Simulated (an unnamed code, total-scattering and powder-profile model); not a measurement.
# A powder scan of Sc3AlSn

Simulated profile: kinematic lines, pseudo-Voigt shape with a Gaussian part from the instrument and a Lorentzian part 0.9λ/(D cos θ) + 4ε tan θ from the sample; no absorption or asymmetry.

Set-up: Cu Kα1+Kα2 X-rays, λ = 1.5406 Å (Kα1); 5° to 80° in steps of 0.02°; instrument width H² = U tan²θ + V tan θ + W with U = 0.0254, V = -0.00773, W = 0.0117 deg²; strongest peak 3000 counts, Poisson noise, background 1 % of it at low angle. The phase is pure Sc3AlSn. The structure is made up (other elements in a known structure type) and was relaxed with DFT (PBEsol) in that symmetry; it need not be stable. Peaks picked from the smoothed scan:

```csv
2θ (°),height,FWHM (°)
17.656,12.5,0.215
25.077,52.7,0.243
30.843,100.0,0.251
35.767,72.7,0.273
40.165,5.7,0.296
44.161,19.0,0.307
51.461,38.6,0.319
54.874,2.4,0.370
58.085,7.0,0.353
61.224,24.4,0.378
64.244,10.7,0.380
67.181,1.1,0.428
70.083,6.9,0.417
75.702,3.9,0.486
78.518,1.3,0.340
```

Picked widths are read at half the prominence, so those of peaks with close neighbours or at the end of the range are artefacts. Each line has a Kα2 partner, which isn't picked apart here.

**Task.** Index the well-separated peaks and refine the cell.

On cubic axes (1/d² = (h² + k² + l²)/a²) the peaks free of neighbours at other d are 17.656° = 100, 25.077° = 110, 30.843° = 111, 35.767° = 200, 40.165° = 210, 44.161° = 211, 51.461° = 220, 54.874° = 221+300, 58.085° = 310, 61.224° = 311, 64.244° = 222, 70.083° = 321, 75.702° = 400. Least squares on the picked positions gives a = 5.0186 Å, r.m.s. 0.0209° in 2θ. The other picked peaks are weak, overlap or lie at the end of the range, and are left out of the fit. Where Kα1 and Kα2 aren't resolved the maximum lies above the Kα1 position, which biases the cell low.

The simulation used a = 5.0206 Å in Pm-3m, with crystallites of 60 nm and microstrain 0.0005; 15 lines above 0.2 % of the strongest lie in the range and 15 maxima were picked. The fitted edges miss the true ones by up to 0.0020 Å.

In the true structure no condition holds for general hkl: the lattice is primitive. The space group sets no further condition on zones or rows. Absences alone leave P23, Pm-3, P432, P-43m and Pm-3m; intensities must choose among them.

The run (unnamed code, cell relaxation, PBEsol, Sc3AlSn, 5 atoms, k-mesh 6×6×6, cutoff 420 eV) took 5.8 s on 4 threads of Arm Neoverse V2, shared host.

[Logs are printed without paths, hosts, clocks, repeated set-up lines and the standing remarks that a program may print on its own settings, such as how far it seeks lower states.]

[A formula made up here can match a known compound.]
